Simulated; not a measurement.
# Simulated STM of Cr monolayer on Mo(100), started ferromagnetic, part 2 of 4

Aim: Tersoff-Hamann images and vacuum spectra of Cr monolayer on Mo(100), started ferromagnetic.

Plane-wave DFT, PBE, built-in PAW (the session's first sound run).

So far, work function, upper face (eV): step 2 (relaxing the slab) 3.93.

### Step 3. Images and spectra

This step: plane-wave DFT, PBE, built-in PAW; Tersoff-Hamann images.

In the Tersoff-Hamann model the current follows the density of the states between the Fermi level and the bias, at the tip's place. That density is a faint tail, so the mesh is dense, empty bands are added and converged tightly, and narrow windows give the spectrum.

The input, input.yaml:

```yaml
crystal:
  lattice:
    - [4.4547727215, 0.0, 0.0]
    - [0.0, 4.4547727215, 0.0]
    - [0.0, 0.0, 24.7829545455]
  atoms:
    - { symbol: Mo, position: [0.0, 0.5, 0.3429776698] }
    - { symbol: Mo, position: [0.5, 0.0, 0.3429776698] }
    - { symbol: Mo, position: [0.0, 0.0, 0.4065294145] }
    - { symbol: Mo, position: [0.5, 0.5, 0.4065294145] }
    - { symbol: Mo, position: [0.0, 0.5, 0.46991321] }
    - { symbol: Mo, position: [0.5, 0.0, 0.46991321] }
    - { symbol: Mo, position: [0.0, 0.0, 0.5334355343] }
    - { symbol: Mo, position: [0.5, 0.5, 0.5334355343] }
    - { symbol: Mo, position: [0.0, 0.5, 0.5982912109] }
    - { symbol: Mo, position: [0.5, 0.0, 0.5982912109] }
    - { symbol: Cr, position: [0.0, 0.0, 0.652089763], spin: 3.0 }
    - { symbol: Cr, position: [0.5, 0.5, 0.652089763], spin: 3.0 }
magnetization:
  spin_polarized: true
kpoints:
  mp_grid: { grid: [14, 14, 1] }
hamiltonian:
  xc: pbe
scf:
  occupations: { method: fermi_dirac, width: 0.05 }
  convergence: { dr2_threshold: 1.0e-09 }
  n_extra_bands: 25
efield:
  axis: 3
  dipole_correction: true
  ramp_position: 0.97
  ramp_width: 0.06
output:
  band_densities:
    - { e_range: [-0.05, 0] }
    - { e_range: [-0.4, 0] }
    - { e_range: [-1.2, 0] }
    - { e_range: [0, 0.05] }
    - { e_range: [0, 0.4] }
    - { e_range: [0, 1.2] }
    - { e_range: [-2.0, -1.8] }
    - { e_range: [-1.8, -1.6] }
    - { e_range: [-1.6, -1.4] }
    - { e_range: [-1.4, -1.2] }
    - { e_range: [-1.2, -1.0] }
    - { e_range: [-1.0, -0.8] }
    - { e_range: [-0.8, -0.6] }
    - { e_range: [-0.6, -0.4] }
    - { e_range: [-0.4, -0.2] }
    - { e_range: [-0.2, 0.0] }
    - { e_range: [0.0, 0.2] }
    - { e_range: [0.2, 0.4] }
    - { e_range: [0.4, 0.6] }
    - { e_range: [0.6, 0.8] }
    - { e_range: [0.8, 1.0] }
    - { e_range: [1.0, 1.2] }
    - { e_range: [1.2, 1.4] }
    - { e_range: [1.4, 1.6] }
    - { e_range: [1.6, 1.8] }
    - { e_range: [1.8, 2.0] }
  band_residual_tolerance: 0.0001
  dos: { projected: true, e_range: [-5, 4] }
  write_potential: true
  write_density: true
  volumetric_format: npy
```

Command:

```sh
dft run input.yaml --threads 4 --pin off --max-ram 12288MiB --backend cpu --events-out ev --progress --plain --runs-dir out
```

Numbers of over 12 decimals in the logs are rounded to 6 here.

The log of the run:

```text
[...]
Crystal: 12 atoms, lattice volume = 491.818 Å³
Basis set: ecut = 420 eV, 9675 PW (Γ)
Bands: 109, of which v1, the nominal top of the filled ones, is band 84 counted from 1 (83 counted from 0)
Symmetry: 16 space group operations
k-points: 36 of 196
[...]
Starting moments: Σ|m| = 6 μB on 2 of 12 sites
[...]
SCF iter   1: F=—  HF=-56318.449471 eV  |F-HF|=—  |Δ(HF+E_count)|=         —  Δρ=5.32e-2 (↑5.32e-2 ↓3.30e-2)  dr2=1.15e2  dr2_m=1.62e0  M=2.591 μB ∫|m|=4.980 μB  β_m=0.53  ethr=3.10e-3  p=-0.000 e·Å  D=-5.19e-7 V/Å  ΔV_dip=0.00 eV  dr2_dipole=8.50e0  V_vac-E_F(+/−)=6.16/6.16 eV  ⟨swp⟩=9.4  Hψ=38732  notcnv=0  defer=5
[...]
SCF iter  17: F=-56307.566724 eV  HF=-56307.566724 eV  |F-HF|=4.95e-10  |Δ(HF+E_count)|=  5.82e-11  Δρ=7.23e-8 (↑7.23e-8 ↓6.99e-8)  dr2=1.93e-10  dr2_m=2.13e-12  M=3.799 μB ∫|m|=8.263 μB  ethr=1.00e-12  p=-0.001 e·Å  D=-4.35e-4 V/Å  ΔV_dip=0.01 eV  dr2_dipole=2.85e-13  V_vac-E_F(+/−)=3.93/3.92 eV  ⟨swp⟩=13.2  Hψ=32957  notcnv=0
SCF 1 converged in 17 iterations: F = -56307.566724 eV  dr2 = 1.93e-10
[...]
NSCF: frozen V_eff on 35 k-points
efield: sawtooth ramp at fractional position 0.9700 (kept from the solve that this one continues, or follows in the run), width 0.0600; the density the first Hamiltonian is built on has a dipole p = -0.001 e·Å; the dipole correction subtracts the counter field D = -4.35e-4 V/Å, which shifts the + side's vacuum level by +0.01 eV against the − side's; the planar-averaged density in the ramp window peaks in size at 4.7e-6 e/Å³
SCF converged after 17 iterations
Magnetization: 3.7990 μB (85.8995 up, 82.1005 down)
Absolute magnetization: 8.2648 μB (∫|ρ↑−ρ↓|, with the PAW one-centre terms)
[...]
Per-site moments (μB) at R_I (Å): [(-0.247579, 1.125292), (-0.247579, 1.125292), (0.072962, 1.124301), (0.072962, 1.124301), (-0.074883, 1.124301), (-0.074883, 1.124301), (0.135076, 1.125118), (0.135076, 1.125118), (-0.507728, 1.070825), (-0.507728, 1.070825), (2.452724, 1.070825), (2.452724, 1.070825)]
Free energy (F): -56307.566724 eV
[...]
Internal energy: -56307.478407 eV  (E = F + TS)
E sigma→0 (E₀):  -56307.522566 eV
Entropy (-TS):   -0.088317 eV (-7.360 meV/atom)
Fermi energy:    5.190858 eV
Dipole field:    D = -0.000435 V/Å  (p = -0.001184 e·Å, saw-weighted, corrected)
Work function:   Φ+ = 3.9279 eV   Φ− = 3.9171 eV
[...]
--- Band table (eV; the first three rows and the last of 72) ---
  k-point 0 ↑: bands = [... 80 lower, 4.4825, 4.7950, 4.7950, 4.9226, 5.2450, 5.3287, 5.3287, 5.3766, ... 21 higher]
  k-point 1 ↑: bands = [... 80 lower, 4.6824, 4.7136, 4.7164, 4.9404, 4.9791, 5.3192, 5.3249, 5.3304, ... 21 higher]
  k-point 2 ↑: bands = [... 80 lower, 4.5779, 4.6122, 4.8045, 4.9332, 4.9376, 5.0901, 5.3473, 5.4013, ... 21 higher]
  k-point 35 ↓: bands = [... 80 lower, 5.1168, 5.1168, 5.4917, 5.4917, 5.6685, 5.6685, 6.1170, 6.1170, ... 21 higher]
--- Band densities, each state counted as filled ---
  window                                       electrons  max residual (eV)  cut levels
  e_range: [-0.05, 0]                0.265306 + 0.265306             2.6e-6           0
  e_range: [-0.4, 0]                 2.505102 + 2.765306             2.8e-6           0
  e_range: [-1.2, 0]                 9.127551 + 7.331633             2.8e-6           0
  e_range: [0, 0.05]                 0.122449 + 0.183673             3.0e-6           0
  e_range: [0, 0.4]                  2.438776 + 2.000000             9.8e-6           0
  e_range: [0, 1.2]                  8.408163 + 7.852041             4.3e-5           0
  e_range: [-2, -1.8]                1.755102 + 1.846939             2.3e-6           0
  e_range: [-1.8, -1.6]              1.785714 + 1.602041             2.3e-6           0
  e_range: [-1.6, -1.4]              1.714286 + 1.551020             2.2e-6           0
  e_range: [-1.4, -1.2]              1.448980 + 1.642857             2.8e-6           0
  e_range: [-1.2, -1]                2.265306 + 1.107143             2.7e-6           0
  e_range: [-1, -0.8]                1.153061 + 0.979592             2.6e-6           0
  e_range: [-0.8, -0.6]              1.551020 + 1.193878             2.8e-6           0
  e_range: [-0.6, -0.4]              1.653061 + 1.285714             2.4e-6           0
  e_range: [-0.4, -0.2]              1.321429 + 1.484694             2.8e-6           0
  e_range: [-0.2, 0]                 1.183673 + 1.280612             2.6e-6           0
  e_range: [0, 0.2]                  1.250000 + 0.938776             4.9e-6           0
  e_range: [0.2, 0.4]                1.188776 + 1.061224             9.8e-6           0
  e_range: [0.4, 0.6]                1.132653 + 0.744898             3.5e-5           0
  e_range: [0.6, 0.8]                0.928571 + 1.459184             3.9e-5           0
  e_range: [0.8, 1]                  2.142857 + 1.617347             4.1e-5           0
  e_range: [1, 1.2]                  1.765306 + 2.030612             4.3e-5           0
  e_range: [1.2, 1.4]                2.311224 + 2.306122             4.1e-5           0
  e_range: [1.4, 1.6]                2.397959 + 1.750000             4.6e-5           0
  e_range: [1.6, 1.8]                1.530612 + 2.500000             3.0e-5           0
  e_range: [1.8, 2]                  1.311224 + 2.418367             2.6e-5           0
```

The job ended after 3.6 min (4 threads of Intel Xeon 6975P-C (Granite Rapids), shared host; peak memory 4 GiB).

Reading the cycles: dr2 is the Hartree energy of the density residual (eV), the measure of convergence; HF is the Harris–Foulkes estimate of the energy, which meets the free energy F at convergence.

This step gave:

```yaml
energy_at_zero_smearing: -56307.5226 eV
total_moment: 3.799 μB
work_function_upper_face: 3.928 eV
dipole_along_the_normal: -0.001184 e·Å
decay_constant_at_minus_0p05_v: 1.108 Å⁻¹
decay_constant_at_minus_0p4_v: 1.026 Å⁻¹
decay_constant_at_minus_1p2_v: 1.059 Å⁻¹
decay_constant_at_plus_0p05_v: 1.088 Å⁻¹
decay_constant_at_plus_0p4_v: 1.114 Å⁻¹
decay_constant_at_plus_1p2_v: 0.9489 Å⁻¹
```

Tip height over the top atom over a1 and a2. Constant current at the density 2.686e-06 e/Å^3, sample bias +0.05 V, tip polarisation 0.4 along the up spin.

Values in Å, 12 rows by 16 columns, each cell a mean:
```
4.533 4.529 4.521 4.510 4.497 4.484 4.473 4.467 4.465 4.469 4.478 4.490 4.503 4.515 4.525 4.531
4.523 4.520 4.514 4.506 4.497 4.488 4.482 4.478 4.476 4.479 4.485 4.492 4.501 4.510 4.518 4.522
4.505 4.504 4.503 4.500 4.498 4.496 4.495 4.495 4.495 4.495 4.496 4.497 4.499 4.501 4.504 4.505
4.487 4.488 4.491 4.495 4.500 4.505 4.509 4.512 4.513 4.511 4.507 4.503 4.497 4.493 4.489 4.488
4.471 4.474 4.481 4.491 4.502 4.513 4.521 4.527 4.528 4.525 4.518 4.508 4.497 4.486 4.477 4.472
4.463 4.467 4.477 4.489 4.503 4.516 4.527 4.533 4.534 4.531 4.522 4.511 4.497 4.483 4.472 4.465
4.465 4.469 4.478 4.490 4.503 4.515 4.525 4.531 4.533 4.529 4.521 4.510 4.497 4.484 4.473 4.467
4.476 4.479 4.485 4.492 4.501 4.510 4.518 4.522 4.523 4.520 4.514 4.506 4.497 4.488 4.482 4.478
4.495 4.495 4.496 4.497 4.499 4.501 4.504 4.505 4.505 4.504 4.503 4.500 4.498 4.496 4.495 4.495
4.513 4.511 4.507 4.503 4.497 4.493 4.489 4.488 4.487 4.488 4.491 4.495 4.500 4.505 4.509 4.512
4.528 4.525 4.518 4.508 4.497 4.486 4.477 4.472 4.471 4.474 4.481 4.491 4.502 4.513 4.521 4.527
4.534 4.531 4.522 4.511 4.497 4.483 4.472 4.465 4.463 4.467 4.477 4.489 4.503 4.516 4.527 4.533
```
Columns: a1 from 0 to 0.967; rows upwards: a2 from 0 to 0.967.

Tip height over the top atom over a1 and a2. Constant current at the density 4.715e-05 e/Å^3, sample bias -0.05 V.

Ten even steps from '_' (2.91 Å) to '@' (3.09 Å), each cell a mean:
```
@@@@@@%%%%##**++==--::..______________..::--==++**##%%%%@@@@
@@@@%%%%##****++==--::....__________....::--==++****##%%%%@@
%%%%%%####**++====--::::..............::::--====++**####%%%%
####******++++====------::::::::::::::------====++++******##
++++++++++========--------------------------========++++++++
========================++++++++++++++======================
::::::--------======++++**************++++======--------::::
......::::::--====++****######%%######****++====--::::::....
____......::--==++++**##%%%%@@@@@@%%%%##**++++==--::......__
______....::--==++**##%%%%@@@@@@@@@@%%%%##**++==--::....____
________..::--==++**##%%@@@@@@@@@@@@@@%%##**++==--::..______
________..::--==++**##%%%%@@@@@@@@@@%%%%##**++==--::..______
______....::--==++****##%%%%@@@@@@%%%%##****++==--::....____
........::::--====++**####%%%%%%%%%%####**++====--::::......
::::::::------====++++******######******++++====------::::::
--------------========++++++++++++++++++========------------
++++++++==============================================++++++
********++++======--------::::::::::--------======++++******
%%######****++====--::::::..........::::::--====++****######
@@@@%%%%##**++++==--::......______......::--==++++**##%%%%@@
@@@@@@%%%%##**++==--::....__________....::--==++**##%%%%@@@@
@@@@@@@@%%##**++==--::..______________..::--==++**##%%@@@@@@
```
Columns: a1 from 0 to 0.967; rows upwards: a2 from 0 to 0.967.

Tip height over the top atom over a1 and a2. Constant current at the density 4.808e-04 e/Å^3, sample bias -0.4 V, tip polarisation 0.4 along the up spin.

Ten even steps from '0' (2.89 Å) to '9' (3.10 Å), each cell a mean:
```
999887654321100000112345678899
998877654322110001122345677889
888776554332211111223345567788
777665544333322222333344556677
655555444444444444444444455555
444444444445555555554444444444
333333344556666766665544333333
122223344566778887766544332222
001122345677889998877654322110
000112345678899999887654321100
000012345678999999987654321000
000112345678899999887654321100
001122345677889998877654322110
111223345567788888776554332211
222333344556677777665544333322
444444444455555655555444444444
555554444444444444444444445555
766665544333333333333344556666
887766544332222122223344566778
998877654322110001122345677889
999887654321100000112345678899
999987654321000000012345678999
```
Columns: a1 from 0 to 0.967; rows upwards: a2 from 0 to 0.967.

Tip height over the top atom over a1 and a2. Constant current at the density 8.678e-04 e/Å^3, sample bias -1.2 V, tip polarisation 0.4 along the up spin.

Ten even steps from '_' (2.93 Å) to '@' (3.06 Å), each cell a mean:
```
@@@@@@@@%%##**++==--::....__________....::--==++**##%%@@@@@@
@@@@@@%%%%##**++==--::::....______....::::--==++**##%%%%@@@@
%%%%%%####****++====--::::..........::::--====++****####%%%%
######******++++====----------------------====++++******####
******++++++++++==============================++++++++++****
================++++++++++++++++++++++++++++++==============
----------======++++********######********++++======--------
::::::::----====++****######%%%%%%######****++====----::::::
__......::----==++**####%%%%@@@@@@%%%%####**++==----::......
______....::--==++**##%%%%@@@@@@@@@@%%%%##**++==--::....____
______....::--==++**##%%@@@@@@@@@@@@@@%%##**++==--::....____
______....::--==++**##%%@@@@@@@@@@@@@@%%##**++==--::....____
____....::::--==++**##%%%%@@@@@@@@@@%%%%##**++==--::::....__
......::::--====++****####%%%%%%%%%%####****++====--::::....
------------====++++******##########******++++====----------
================++++++++++**********++++++++++==============
++++++++++++++++==============================++++++++++++++
####********++++======------------------======++++********##
%%%%######****++====----::::::::::::::----====++****######%%
@@@@%%%%####**++==----::......__......::----==++**####%%%%@@
@@@@@@%%%%##**++==--::....__________....::--==++**##%%%%@@@@
@@@@@@@@%%##**++==--::....__________....::--==++**##%%@@@@@@
```
Columns: a1 from 0 to 0.967; rows upwards: a2 from 0 to 0.967.

Density over a1 and a2. Constant height 4.5 Å over the top atom, sample bias +0.05 V.

Ten even steps from '0' (1.86 × 1e-6 e/Å³) to '9' (2.14 × 1e-6 e/Å³), each cell a mean:
```
999887654321100000112345678899
998877654321100000112345677889
888776554332211111223345567788
776665544333222222233344556667
555555444444433333444444455555
444444444445555555554444444444
223333444556666666665544433332
112223345566778887766554332221
001122345667889998876654322110
000112345678899999887654321100
000012345678999999987654321000
000112345678899999887654321100
000112345677889998877654321100
111223345567788888776554332211
222233344556667776665544333222
333444444455555555555444444433
555554444444444444444444445555
666665544433332223333444556666
887766554332221112223345566778
998876654322110001122345667889
999887654321100000112345678899
999987654321000000012345678999
```
Columns: a1 from 0 to 0.967; rows upwards: a2 from 0 to 0.967.

Table of local density of states 4 A over the top atom by energy, zero at the Fermi level; values in e/(Å³ eV):

| energy (eV) | mean over the cell | over the first top atom | over the second top atom | over Cr (atom 11) | over Mo (atom 9) |
| --- | --- | --- | --- | --- | --- |
| -1.90 | 4.1e-6 | 3.9e-6 | 3.9e-6 | 3.9e-6 | 4.4e-6 |
| -1.70 | 1.2e-5 | 1.2e-5 | 1.2e-5 | 1.2e-5 | 1.3e-5 |
| -1.50 | 2.2e-5 | 2.2e-5 | 2.2e-5 | 2.2e-5 | 2.2e-5 |
| -1.30 | 1.4e-5 | 1.3e-5 | 1.3e-5 | 1.3e-5 | 1.6e-5 |
| -1.10 | 3.6e-5 | 3.5e-5 | 3.5e-5 | 3.5e-5 | 3.6e-5 |
| -0.90 | 1.8e-5 | 1.7e-5 | 1.7e-5 | 1.7e-5 | 1.9e-5 |
| -0.70 | 6.9e-5 | 6.8e-5 | 6.8e-5 | 6.8e-5 | 6.9e-5 |
| -0.50 | 6.4e-5 | 6.3e-5 | 6.3e-5 | 6.3e-5 | 6.4e-5 |
| -0.30 | 9.7e-5 | 1.0e-4 | 1.0e-4 | 1.0e-4 | 9.4e-5 |
| -0.10 | 1.5e-4 | 1.6e-4 | 1.6e-4 | 1.6e-4 | 1.3e-4 |
| -0.03 | 1.1e-4 | 1.2e-4 | 1.2e-4 | 1.2e-4 | 9.9e-5 |
| 0.03 | 1.2e-4 | 1.3e-4 | 1.3e-4 | 1.3e-4 | 1.1e-4 |
| 0.10 | 1.0e-4 | 1.2e-4 | 1.2e-4 | 1.2e-4 | 9.1e-5 |
| 0.30 | 9.3e-5 | 1.1e-4 | 1.1e-4 | 1.1e-4 | 8.3e-5 |
| 0.50 | 3.6e-5 | 4.0e-5 | 4.0e-5 | 4.0e-5 | 3.2e-5 |
| 0.70 | 1.3e-4 | 1.3e-4 | 1.3e-4 | 1.3e-4 | 1.2e-4 |
| 0.90 | 2.6e-4 | 2.7e-4 | 2.7e-4 | 2.7e-4 | 2.5e-4 |
| 1.10 | 2.4e-4 | 2.5e-4 | 2.5e-4 | 2.5e-4 | 2.3e-4 |
| 1.30 | 7.9e-5 | 8.5e-5 | 8.5e-5 | 8.5e-5 | 6.9e-5 |
| 1.50 | 3.2e-4 | 3.3e-4 | 3.3e-4 | 3.3e-4 | 3.0e-4 |
| 1.70 | 3.7e-4 | 3.9e-4 | 3.9e-4 | 3.9e-4 | 3.5e-4 |
| 1.90 | 3.4e-4 | 3.7e-4 | 3.7e-4 | 3.7e-4 | 3.1e-4 |

The spin polarisation of the vacuum states at 4 A by energy, zero at the Fermi level:

| energy (eV) | mean over the cell | over the first top atom | over the second top atom | over Cr (atom 11) | over Mo (atom 9) |
| --- | --- | --- | --- | --- | --- |
| -1.90 | 0.541 | 0.590 | 0.590 | 0.590 | 0.496 |
| -1.70 | 0.772 | 0.805 | 0.805 | 0.805 | 0.738 |
| -1.50 | 0.761 | 0.783 | 0.783 | 0.783 | 0.741 |
| -1.30 | 0.385 | 0.354 | 0.354 | 0.354 | 0.401 |
| -1.10 | 0.413 | 0.437 | 0.437 | 0.437 | 0.378 |
| -0.90 | -0.178 | -0.201 | -0.201 | -0.201 | -0.218 |
| -0.70 | 0.609 | 0.675 | 0.675 | 0.675 | 0.532 |
| -0.50 | 0.744 | 0.805 | 0.805 | 0.805 | 0.679 |
| -0.30 | 0.806 | 0.862 | 0.862 | 0.862 | 0.746 |
| -0.10 | 0.914 | 0.947 | 0.947 | 0.947 | 0.876 |
| -0.03 | 0.840 | 0.912 | 0.912 | 0.912 | 0.759 |
| 0.03 | 0.858 | 0.906 | 0.906 | 0.906 | 0.801 |
| 0.10 | 0.784 | 0.876 | 0.876 | 0.876 | 0.673 |
| 0.30 | 0.494 | 0.681 | 0.681 | 0.681 | 0.270 |
| 0.50 | 0.373 | 0.479 | 0.479 | 0.479 | 0.240 |
| 0.70 | -0.630 | -0.601 | -0.601 | -0.601 | -0.664 |
| 0.90 | -0.747 | -0.690 | -0.690 | -0.690 | -0.804 |
| 1.10 | -0.815 | -0.774 | -0.774 | -0.774 | -0.857 |
| 1.30 | -0.294 | -0.213 | -0.213 | -0.213 | -0.397 |
| 1.50 | -0.898 | -0.873 | -0.873 | -0.873 | -0.923 |
| 1.70 | -0.898 | -0.898 | -0.898 | -0.898 | -0.898 |
| 1.90 | -0.562 | -0.592 | -0.592 | -0.592 | -0.528 |

States from 0 to 0.4 eV. The planar mean of the window's density by height over the top atom:

| height over the top atom (Å) | planar mean of the window's density (e/Å³) |
| --- | --- |
| 1.50 | 0.00703 |
| 1.75 | 0.00455 |
| 2.00 | 0.00282 |
| 2.25 | 0.00171 |
| 2.50 | 0.00102 |
| 2.75 | 6.0e-4 |
| 3.00 | 3.5e-4 |
| 3.25 | 2.0e-4 |
| 3.50 | 1.2e-4 |
| 3.75 | 6.8e-5 |
| 4.00 | 3.9e-5 |
| 4.25 | 2.2e-5 |
| 4.50 | 1.3e-5 |
| 4.75 | 7.2e-6 |
| 5.00 | 4.1e-6 |
| 5.25 | 2.3e-6 |
| 5.50 | 1.3e-6 |
| 5.75 | 7.3e-7 |
| 6.00 | 4.1e-7 |
| 6.25 | 2.3e-7 |
| 6.50 | 1.3e-7 |
| 6.75 | 7.3e-8 |
| 7.00 | 4.1e-8 |

[end of part 2 of 4]

[Logs are printed without paths, hosts, clocks, repeated set-up lines and the standing remarks that a program may print on its own settings, such as how far it seeks lower states.]

[Hosts, paths, dates, database ids (printed as entryN), source tags and the programs' standing remarks are cut or masked in the printed files.]
